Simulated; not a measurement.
# Dielectric response of Na2S (111) films

How well do thin antifluorite Na2S (111) films screen a perpendicular field?

Calculated with an electronic-structure code; plane-wave DFT, PBE, built-in PAW (set soft_1); PAW set soft_1, in the first sound run; inputs show where later runs differ.

## Step 1: Set-up

The cell holds 6 atoms: 4 Na and 2 S. Its edges and angles: a = 4.624 Å, b = 4.624 Å, c = 23.664 Å, α = 90.0°, β = 90.0°, γ = 120.0°. It derives from Na2S (antifluorite Na2S). Vacuum lies along c.

## Step 2: Relaxation, 6 atoms, units 2

The structure is relaxed first, because levels and dipoles at a surface follow the positions of the outer atoms.

The input, input.yaml:

```yaml
crystal:
  lattice:
    - [4.62447835, 0.0, 0.0]
    - [-2.31223917, 4.00491573, 0.0]
    - [0.0, 0.0, 23.6638061408]
  atoms:
    - { symbol: Na, position: [0.66666667, 0.33333333, 0.3803276593] }
    - { symbol: S, position: [0.33333333, 0.66666667, 0.4202184395] }
    - { symbol: Na, position: [0.0, 0.0, 0.4601092198] }
    - { symbol: Na, position: [0.33333333, 0.66666667, 0.5398907802] }
    - { symbol: S, position: [0.0, 0.0, 0.5797815605] }
    - { symbol: Na, position: [0.66666667, 0.33333333, 0.6196723407] }
kpoints:
  mp_grid: { grid: [6, 6, 1] }
hamiltonian:
  xc: pbe
  pseudopotentials: { kind: paw, paw: { folder: soft_1 } }
scf:
  occupations: { method: fixed }
  convergence: { dr2_threshold: 1.0e-09 }
efield:
  axis: 3
  dipole_correction: true
  ramp_position: 0.97
  ramp_width: 0.06
relax:
  f_tol: 0.003
  max_steps: 100
output:
  eigenvalues: true
  write_potential: true
  write_density: true
  volumetric_format: npy
```

Launch:

```console
dft run input.yaml --threads 4 --pin off --max-ram 8192MiB --backend cpu --events-out ev --progress --plain --runs-dir out
```

Numbers of over 12 decimals in the logs are rounded to 6 here.

Output:

```text
Engine: dft, aarch64-unknown-linux-gnu
Pseudopotentials: kind: paw
Pseudopotential: Na, paw, valence charge 9, recommended cutoff 420 eV (normal), soft_1/Na.paw
Pseudopotential: S, paw, valence charge 6, recommended cutoff 420 eV (normal), soft_1/S.paw
Functional definition: PBE
  parameter kappa = 0.804
  parameter beta = 0.066725
  exchange = pbe_x(kappa = kappa, mu = beta*pi^2/3)
  correlation = pbe_c(beta = beta)
Crystal: 6 atoms, lattice volume = 438.269 Å³
Basis set: ecut = 420 eV, 8617 PW (Γ), exchange–correlation on 64×64×320 points (8 copies of the dense FFT grid, shifted against one another)
Bands: 30, of which v1, the nominal top of the filled ones, is band 24 counted from 1 (23 counted from 0)
Symmetry: 6 space group operations
k-points: 7 of 36 (time reversal used)
Non-local potential: Na, projectors of the file, l = 0: 3, l = 1: 2, l = 2: 1
Non-local potential: S, projectors of the file, l = 0: 2, l = 1: 2, l = 2: 1
PAW form: soft (Blöchl's): semilocal exchange-correlation on the pseudo side does not see the compensation charge
PAW one-centre angular grid: Na, 110 points (default); XC on 64 Gauss nodes
PAW one-centre angular grid: S, 110 points (default); XC on 64 Gauss nodes
Initial density: superposition of atomic densities (neutral atoms: chi_scale 0, normalization atom)
Initial wavefunctions: pseudopotential atomic-orbital guess
Functional: x = pbe(κ = 0.804, μ = 0.219515), c = pbe(β = 0.066725)
SCF iter   1: F=—  HF=-7758.442513 eV  |F-HF|=—  |Δ(HF+E_count)|=         —  Δρ=2.34e-2  dr2=8.04e0  ethr=3.10e-3  p=-0.000 e·Å  D=-1.95e-14 V/Å  ΔV_dip=0.00 eV  dr2_dipole=4.58e-9  V_vac-E_F(+/−)=9.01/9.01 eV  ⟨swp⟩=5.7  Hψ=863  notcnv=0  defer=22
efield: sawtooth ramp at fractional position 0.9700 (set: `efield.ramp_position`, or a place that a band, a saddle search or an elastic batch's reference lends), width 0.0600; the density the first Hamiltonian is built on has a dipole p = -0.000 e·Å; the dipole correction subtracts the counter field D = -1.95e-14 V/Å, which shifts the + side's vacuum level by +0.00 eV against the − side's; the planar-averaged density in the ramp window peaks in size at 1.6e-6 e/Å³
preconditioner: auto → Resta (q_TF=auto, 1.887 Å⁻¹)  ε∞=1.5  [insulator: Δε(μ)=4.061 eV  Ē_g=9.911 eV  n_scr=56 (ndim 8)  ℏωp=7.1 eV  f_vac=0.594  ε∞_Penn≈1.5  vacuum switching on, ρ_ref=7.1e-3 e/Å³]
SCF iter   2: F=—  HF=-7755.743011 eV  |F-HF|=—  |Δ(HF+E_count)|=    2.70e0  Δρ=9.29e-3  dr2=4.61e-1  ethr=3.10e-3  p=0.000 e·Å  D=3.71e-5 V/Å  ΔV_dip=-0.00 eV  dr2_dipole=2.80e-8  V_vac-E_F(+/−)=4.93/4.94 eV  ⟨swp⟩=3.3  Hψ=386  notcnv=0  defer=23
density mixer auto → msr1: gapped (density of states about μ 0.06 of a free-electron gas's, 56 screened modes)
SCF iter   3: F=—  HF=-7755.687562 eV  |F-HF|=—  |Δ(HF+E_count)|=   5.54e-2  Δρ=4.35e-3  dr2=1.23e-1  ethr=9.61e-4  p=-0.000 e·Å  D=-1.02e-5 V/Å  ΔV_dip=0.00 eV  dr2_dipole=1.94e-9  V_vac-E_F(+/−)=4.39/4.39 eV  ⟨swp⟩=2.3  Hψ=221  notcnv=0  defer=27
SCF iter   4: F=—  HF=-7755.694034 eV  |F-HF|=—  |Δ(HF+E_count)|=   6.47e-3  Δρ=5.22e-4  dr2=1.33e-3  ethr=2.57e-4  p=0.000 e·Å  D=5.80e-5 V/Å  ΔV_dip=-0.00 eV  dr2_dipole=6.05e-8  V_vac-E_F(+/−)=3.71/3.71 eV  ⟨swp⟩=2.4  Hψ=310  notcnv=0  defer=28
SCF iter   5: F=—  HF=-7755.694738 eV  |F-HF|=—  |Δ(HF+E_count)|=   7.04e-4  Δρ=2.07e-4  dr2=8.91e-4  ethr=2.78e-6  p=-0.000 e·Å  D=-8.90e-5 V/Å  ΔV_dip=0.00 eV  dr2_dipole=1.62e-7  V_vac-E_F(+/−)=3.71/3.71 eV  ⟨swp⟩=4.0  Hψ=459  notcnv=0  defer=28
SCF iter   6: F=—  HF=-7755.694598 eV  |F-HF|=—  |Δ(HF+E_count)|=   1.40e-4  Δρ=7.65e-5  dr2=3.89e-5  ethr=1.86e-6  p=0.000 e·Å  D=2.43e-5 V/Å  ΔV_dip=-0.00 eV  dr2_dipole=1.35e-8  V_vac-E_F(+/−)=3.73/3.73 eV  ⟨swp⟩=2.0  Hψ=255  notcnv=0  defer=28
SCF iter   7: F=—  HF=-7755.694597 eV  |F-HF|=—  |Δ(HF+E_count)|=   1.18e-6  Δρ=1.94e-5  dr2=2.37e-6  ethr=8.11e-8  p=-0.000 e·Å  D=-2.34e-5 V/Å  ΔV_dip=0.00 eV  dr2_dipole=1.09e-8  V_vac-E_F(+/−)=3.72/3.72 eV  ⟨swp⟩=2.7  Hψ=317  notcnv=0  defer=28
SCF iter   8: F=—  HF=-7755.694650 eV  |F-HF|=—  |Δ(HF+E_count)|=   5.30e-5  Δρ=5.38e-6  dr2=2.50e-7  ethr=4.94e-9  p=0.000 e·Å  D=2.17e-5 V/Å  ΔV_dip=-0.00 eV  dr2_dipole=9.03e-9  V_vac-E_F(+/−)=3.72/3.72 eV  ⟨swp⟩=3.0  Hψ=360  notcnv=0  defer=23
SCF iter   9: F=—  HF=-7755.694650 eV  |F-HF|=—  |Δ(HF+E_count)|=   1.60e-7  Δρ=2.00e-6  dr2=7.16e-8  ethr=5.21e-10  p=-0.000 e·Å  D=-3.29e-5 V/Å  ΔV_dip=0.00 eV  dr2_dipole=2.14e-8  V_vac-E_F(+/−)=3.72/3.72 eV  ⟨swp⟩=2.0  Hψ=257  notcnv=0  defer=25
SCF iter  10: F=—  HF=-7755.694650 eV  |F-HF|=—  |Δ(HF+E_count)|=   7.24e-9  Δρ=7.00e-7  dr2=5.37e-9  ethr=1.49e-10  p=0.000 e·Å  D=7.80e-6 V/Å  ΔV_dip=-0.00 eV  dr2_dipole=1.25e-9  V_vac-E_F(+/−)=3.72/3.72 eV  ⟨swp⟩=2.0  Hψ=243  notcnv=0  defer=25
SCF iter  11: F=-7755.694650 eV  HF=-7755.694650 eV  |F-HF|=5.75e-10  |Δ(HF+E_count)|=  4.52e-10  Δρ=1.56e-7  dr2=1.24e-10  ethr=2.08e-12  p=0.000 e·Å  D=4.09e-7 V/Å  ΔV_dip=-0.00 eV  dr2_dipole=5.59e-12  V_vac-E_F(+/−)=3.72/3.72 eV  ⟨swp⟩=18.1  Hψ=1646  notcnv=0
SCF 1 converged in 11 iterations: F = -7755.694650 eV  dr2 = 1.24e-10
  greatest PAW one-centre occupation: 0.999 electrons in one spin orbital (limit 2), on the Na atom at site 0 (counted from 0), in its partial waves of l = 0
relax step   1: F+E_penalty+E_count = -7755.69464978 eV  Δ(F+E_penalty+E_count) = +0.000e0 eV  max|allowed force component| = 2.419e-1 eV/Å  Δτ_max = 0.0000 Å  (11 SCF iters, accepted)
Initial density: handed on by an earlier stage of this run
Initial wavefunctions: those handed on with the density
iter 1 solved again at ethr=7.77e-5 eV; its pass at ethr=3.10e-3 eV (dr2=3.73e-2 eV) is discarded
SCF iter   1: F=—  HF=-7755.720591 eV  |F-HF|=—  |Δ(HF+E_count)|=         —  Δρ=8.29e-4  dr2=3.45e-2  ethr=7.77e-5  p=0.000 e·Å  D=4.09e-7 V/Å  ΔV_dip=-0.00 eV  dr2_dipole=8.43e-12  V_vac-E_F(+/−)=3.76/3.76 eV  ⟨swp⟩=2.0  Hψ=695  notcnv=0  defer=25
efield: sawtooth ramp at fractional position 0.9700 (set: `efield.ramp_position`, or a place that a band, a saddle search or an elastic batch's reference lends), width 0.0600; the density the first Hamiltonian is built on has a dipole p = 0.000 e·Å; the dipole correction subtracts the counter field D = 4.09e-7 V/Å, which shifts the + side's vacuum level by -0.00 eV against the − side's; the planar-averaged density in the ramp window peaks in size at 1.6e-6 e/Å³
preconditioner: auto → Resta (q_TF=auto, 1.887 Å⁻¹)  ε∞=1.9  [insulator: Δε(μ)=2.356 eV  Ē_g=7.689 eV  n_scr=56 (ndim 8)  ℏωp=7.1 eV  f_vac=0.656  ε∞_Penn≈1.9  vacuum switching on, ρ_ref=4.3e-3 e/Å³]
[...]
SCF iter   6: F=—  HF=-7755.714888 eV  |F-HF|=—  |Δ(HF+E_count)|=   7.75e-8  Δρ=1.42e-6  dr2=9.62e-9  ethr=2.33e-10  p=-0.000 e·Å  D=-3.17e-8 V/Å  ΔV_dip=0.00 eV  dr2_dipole=1.88e-14  V_vac-E_F(+/−)=4.01/4.01 eV  ⟨swp⟩=2.0  Hψ=245  notcnv=0  defer=16  κ⁻¹=2.6e-7(r=5)
SCF iter   7: F=—  HF=-7755.714888 eV  |F-HF|=—  |Δ(HF+E_count)|=   4.97e-9  Δρ=8.71e-7  dr2=3.86e-9  ethr=2.08e-12  p=-0.000 e·Å  D=-9.90e-8 V/Å  ΔV_dip=0.00 eV  dr2_dipole=1.30e-13  V_vac-E_F(+/−)=4.01/4.01 eV  ⟨swp⟩=15.0  Hψ=1397  notcnv=0  κ⁻¹=9.5e-8(r=6)
SCF iter   8: F=-7755.714888 eV  HF=-7755.714888 eV  |F-HF|=6.25e-10  |Δ(HF+E_count)|=  1.24e-10  Δρ=6.36e-8  dr2=2.71e-11  ethr=2.08e-12  p=0.000 e·Å  D=8.06e-9 V/Å  ΔV_dip=-0.00 eV  dr2_dipole=1.78e-14  V_vac-E_F(+/−)=4.01/4.01 eV  ⟨swp⟩=7.0  Hψ=1147  notcnv=0
SCF 3 converged in 8 iterations: F = -7755.714888 eV  dr2 = 2.71e-11
relax step   3: F+E_penalty+E_count = -7755.71488777 eV  Δ(F+E_penalty+E_count) = -9.985e-4 eV  max|allowed force component| = 3.130e-3 eV/Å  Δτ_max = 0.0144 Å  (8 SCF iters, accepted)
SCF iter   1: F=—  HF=-7755.714843 eV  |F-HF|=—  |Δ(HF+E_count)|=         —  Δρ=1.96e-5  dr2=7.17e-6  ethr=9.16e-7  p=0.000 e·Å  D=8.06e-9 V/Å  ΔV_dip=-0.00 eV  dr2_dipole=3.72e-14  V_vac-E_F(+/−)=4.01/4.01 eV  ⟨swp⟩=2.4  Hψ=382  notcnv=0  defer=28
efield: sawtooth ramp at fractional position 0.9700 (set: `efield.ramp_position`, or a place that a band, a saddle search or an elastic batch's reference lends), width 0.0600; the density the first Hamiltonian is built on has a dipole p = 0.000 e·Å; the dipole correction subtracts the counter field D = 8.06e-9 V/Å, which shifts the + side's vacuum level by -0.00 eV against the − side's; the planar-averaged density in the ramp window peaks in size at 1.7e-6 e/Å³
preconditioner: auto → Resta (q_TF=auto, 1.887 Å⁻¹)  ε∞=1.8  [insulator: Δε(μ)=2.387 eV  Ē_g=7.738 eV  n_scr=56 (ndim 8)  ℏωp=7.1 eV  f_vac=0.656  ε∞_Penn≈1.8  vacuum switching on, ρ_ref=4.3e-3 e/Å³]
SCF iter   2: F=—  HF=-7755.714840 eV  |F-HF|=—  |Δ(HF+E_count)|=   2.47e-6  Δρ=9.21e-6  dr2=7.00e-7  ethr=1.49e-8  p=-0.000 e·Å  D=-3.84e-8 V/Å  ΔV_dip=0.00 eV  dr2_dipole=5.20e-15  V_vac-E_F(+/−)=4.01/4.01 eV  ⟨swp⟩=2.0  Hψ=308  notcnv=0  defer=17  κ⁻¹=1.0e0(r=1)
density mixer auto → broyden: gapped, where msr1 would fit the directions that read negative (density of states about μ 0.06 of a free-electron gas's, 56 screened modes)
SCF iter   3: F=—  HF=-7755.714896 eV  |F-HF|=—  |Δ(HF+E_count)|=   5.59e-5  Δρ=5.28e-6  dr2=2.38e-7  ethr=1.46e-9  p=-0.000 e·Å  D=-5.20e-8 V/Å  ΔV_dip=0.00 eV  dr2_dipole=1.82e-14  V_vac-E_F(+/−)=4.01/4.01 eV  ⟨swp⟩=2.0  Hψ=227  notcnv=0  defer=9  κ⁻¹=2.0e-2(r=2)
SCF iter   4: F=—  HF=-7755.714896 eV  |F-HF|=—  |Δ(HF+E_count)|=   5.19e-8  Δρ=1.10e-6  dr2=4.52e-9  ethr=4.97e-10  p=0.000 e·Å  D=2.52e-8 V/Å  ΔV_dip=-0.00 eV  dr2_dipole=1.07e-13  V_vac-E_F(+/−)=4.02/4.02 eV  ⟨swp⟩=2.0  Hψ=237  notcnv=0  defer=9  κ⁻¹=2.1e-4(r=3)
iter 5 did not close the SCF: its close was put off until two iterations running show no level that it waits for move by more than its bar (scf_convergence_deferred on its scf_iter line)
SCF iter   5: F=-7755.714896 eV  HF=-7755.714896 eV  |F-HF|=8.98e-9  |Δ(HF+E_count)|=   1.11e-8  Δρ=4.17e-7  dr2=8.26e-10  ethr=2.08e-12  p=-0.000 e·Å  D=-6.99e-8 V/Å  ΔV_dip=0.00 eV  dr2_dipole=7.22e-14  V_vac-E_F(+/−)=4.02/4.02 eV  ⟨swp⟩=11.9  Hψ=1333  notcnv=0  κ⁻¹=1.9e-4(r=4)
iter 6 did not close the SCF: its close was put off until two iterations running show no level that it waits for move by more than its bar (scf_convergence_deferred on its scf_iter line)
SCF iter   6: F=-7755.714896 eV  HF=-7755.714896 eV  |F-HF|=9.47e-10  |Δ(HF+E_count)|=   8.20e-9  Δρ=1.48e-7  dr2=1.10e-10  ethr=1.72e-12  p=0.000 e·Å  D=2.16e-8 V/Å  ΔV_dip=-0.00 eV  dr2_dipole=2.04e-14  V_vac-E_F(+/−)=4.02/4.02 eV  ⟨swp⟩=8.3  Hψ=1198  notcnv=0  κ⁻¹=2.0e-6(r=5)
iter 7 did not close the SCF: its close was put off until two iterations running show no level that it waits for move by more than its bar (scf_convergence_deferred on its scf_iter line)
SCF iter   7: F=-7755.714896 eV  HF=-7755.714896 eV  |F-HF|=2.56e-10  |Δ(HF+E_count)|=  7.69e-10  Δρ=3.99e-8  dr2=8.78e-12  ethr=1.00e-12  p=-0.000 e·Å  D=-3.78e-8 V/Å  ΔV_dip=0.00 eV  dr2_dipole=1.86e-14  V_vac-E_F(+/−)=4.02/4.02 eV  ⟨swp⟩=6.7  Hψ=986  notcnv=0  κ⁻¹=1.2e-6(r=6)
SCF iter   8: F=-7755.714896 eV  HF=-7755.714896 eV  |F-HF|=5.46e-12  |Δ(HF+E_count)|=  2.35e-10  Δρ=1.82e-8  dr2=1.93e-12  ethr=1.00e-12  p=-0.000 e·Å  D=-7.64e-10 V/Å  ΔV_dip=0.00 eV  dr2_dipole=1.56e-15  V_vac-E_F(+/−)=4.02/4.02 eV  ⟨swp⟩=6.6  Hψ=946  notcnv=0
SCF 4 converged in 8 iterations: F = -7755.714896 eV  dr2 = 1.93e-12
relax step   4: F+E_penalty+E_count = -7755.71489626 eV  Δ(F+E_penalty+E_count) = -8.496e-6 eV  max|allowed force component| = 3.589e-4 eV/Å  Δτ_max = 0.0022 Å  (8 SCF iters, accepted)
SCF converged after 8 iterations
Stability not checked: this state was not tested for a lower state beside it, because the mixer in use, unlike msr1, does not test its closes by its own steps (another_mixer; see scf.mixing.algorithm and scf.lower_state_search)
Free energy (F): -7755.714896 eV
Harris-Foulkes:  -7755.714896 eV  (|F-HF|=5.46e-12)
Internal energy: -7755.714896 eV  (E = F + TS)
E sigma→0 (E₀):  -7755.714896 eV
Fermi energy:    -2.093917 eV
Dipole field:    D = -0.000000 V/Å  (p = -0.000000 e·Å, saw-weighted, corrected)
Work function:   Φ+ = 4.0163 eV   Φ− = 4.0163 eV
Levels:          The Fermi level and band energies are counted from a zero that moves with the ramp; work functions are not
--- Per-component energies (eV) ---
  E_band       = -1090.894774
  E_kinetic    = 665.133595
  E_local      = -27973.772024  (includes V_loc(G=0)·N_el)
  E_nonlocal   = 1181.565180
  E_hartree    = 12903.729237
  E_xc         = -327.488130
  E_vxc        = -357.700189  (∫ρ·V_xc dr)
  E_paw        = -2389.966643  (= ΣΔE_a)
  E_vpaw       = -413.579823  (= ΣTr[D̂ρ^β])
  E_aug_tail   = 0.000063  (compensation charges beyond the density's cutoff)
  E_efield     = 0.000000  (sawtooth field / dipole correction)
  E_vefield    = -0.000000  (∫n·V_field dr)
  E_ewald      = 8185.083826
  E_smearing   = -0.000000  (= −TS)
  E_closure    = -0.000000  (closes the sum)
  Σ components = -7755.714896   (vs F -7755.714896, Δ=0.00e0)
--- Forces (eV/Å), atoms counted from 1 ---
  atom   1  Na    -0.00000000     0.00000000    -0.00029240
  atom   2  S      0.00000000    -0.00000000     0.00035867
  atom   3  Na     0.00000000    -0.00000000    -0.00021078
  atom   4  Na    -0.00000000     0.00000000     0.00021093
  atom   5  S     -0.00000000     0.00000000    -0.00035887
  atom   6  Na     0.00000000    -0.00000000     0.00029252
  max |Σ_I F_I| component: 7.42e-8 eV/Å
--- Band table (eV; the first three rows and the last of 7) ---
  k-point 0: bands = [... 20 lower, -2.1539, -2.1539, -2.0939, -2.0939, 0.2929, 0.9698, 1.7424, 2.2592, ... 2 higher]
  k-point 1: bands = [... 20 lower, -2.5140, -2.2534, -2.2355, -2.1378, 0.8182, 1.2294, 2.0444, 2.5789, ... 2 higher]
  k-point 2: bands = [... 20 lower, -2.6888, -2.3743, -2.2346, -2.2282, 1.7358, 1.8071, 2.4259, 3.0446, ... 2 higher]
  k-point 6: bands = [... 20 lower, -3.1112, -2.9162, -2.2974, -2.2974, 2.6671, 3.2893, 3.3430, 3.3430, ... 2 higher]
--- Relaxed structure (4 steps of the walk, 4 accepted, 0 SCFs on fresh bases) ---
  F+E_penalty+E_count = -7755.71489626 eV   max|allowed force component| = 3.589e-4 eV/Å
  atoms:
    - { symbol: Na, position: [0.666667, 0.333333, 0.383283] }
    - { symbol: S, position: [0.333333, 0.666667, 0.418692] }
    - { symbol: Na, position: [1.5849532612631368e-19, 0, 0.460834] }
    - { symbol: Na, position: [0.333333, 0.666667, 0.539166] }
    - { symbol: S, position: [3.3374056608587875e-19, 1.6687028286251855e-19, 0.581308] }
    - { symbol: Na, position: [0.666667, 0.333333, 0.616717] }
```

The job ended after 13 s (4 threads of Arm Neoverse V1, shared host; peak memory 0.64 GiB; 45 s of CPU time).

Relaxation path:

```tsv
step	energy less that of the first step (eV)	largest force component (eV/Å)
1	0.0000	0.2419
2	-0.0192	0.0522
3	-0.0202	0.0031
4	-0.0202	0.0004
```

Forces are held to the 6 operations that the run works with; a distortion that breaks them can't arise in this run.

The atoms that moved most (Å):

```tsv
atom	dx	dy	dz	length
Na6	0.000	0.000	-0.070	0.070
Na1	0.000	0.000	0.070	0.070
S5	0.000	0.000	0.036	0.036
S2	0.000	0.000	-0.036	0.036
Na4	0.000	0.000	-0.017	0.017
Na3	0.000	0.000	0.017	0.017
```

The relaxed structure:

```cif
data_structure
_symmetry_space_group_name_H-M 'P 1'
_symmetry_Int_Tables_number 1
_cell_length_a 4.6245
_cell_length_b 4.6245
_cell_length_c 23.6638
_cell_angle_alpha 90.000
_cell_angle_beta 90.000
_cell_angle_gamma 120.000
_cell_volume 438.27
loop_
_atom_site_label
_atom_site_type_symbol
_atom_site_fract_x
_atom_site_fract_y
_atom_site_fract_z
_atom_site_occupancy
Na1 Na 0.66667 0.33333 0.38328 1
S2 S 0.33333 0.66667 0.41869 1
Na3 Na 0.00000 0.00000 0.46083 1
Na4 Na 0.33333 0.66667 0.53917 1
S5 S 0.00000 0.00000 0.58131 1
Na6 Na 0.66667 0.33333 0.61672 1
```

This step gave:

```
gap on the k-mesh             : 2.387 eV
dipole along the normal       : -8.87e-8 e·Å
ionisation energy, upper face : 4.016 eV
electron affinity, upper face : 1.630 eV
```

Running mean over 3.776 Å of the planar mean; the ramp of the sawtooth is left out. Electron's electrostatic potential energy less the highest filled level against z:

```tsv
z (Å)	electron's electrostatic potential energy less the highest filled level (eV)
3.0	4.02
3.5	4.02
4.0	4.02
4.5	4.02
5.0	4.01
5.5	4.00
6.0	3.98
6.5	3.90
7.0	3.49
7.5	2.62
8.0	1.72
8.5	0.924
9.0	0.131
9.5	-0.475
10.0	-0.655
10.5	-0.768
11.0	-0.817
11.5	-0.671
12.0	-0.645
12.5	-0.777
13.0	-0.807
13.5	-0.688
14.0	-0.561
14.5	-0.119
15.0	0.668
15.5	1.46
16.0	2.31
16.5	3.24
17.0	3.83
17.5	3.96
18.0	4.00
18.5	4.01
19.0	4.01
19.5	4.02
20.0	4.02
20.5	4.02
```

The relaxation took 4 steps and lowered the energy by 0.020 eV; the largest force on the free atoms ends at 3.6e-4 eV/Å.

The gap is 2.39 eV, with the valence edge 4.02 eV and the conduction edge 1.63 eV under the upper vacuum level.

(Part 1 of 5 ends here.)

[Logs are printed without paths, hosts, clocks, repeated set-up lines and the standing remarks that a program may print on its own settings, such as how far it seeks lower states.]

[Hosts, paths, dates, database ids (printed as entryN), source tags and the programs' standing remarks are cut or masked in the printed files.]

[Maps of the electrostatic potential energy from the program leave out the sawtooth potential of an applied field or a dipole correction, so their vacuum need not be flat; planar profiles and work functions include it.]
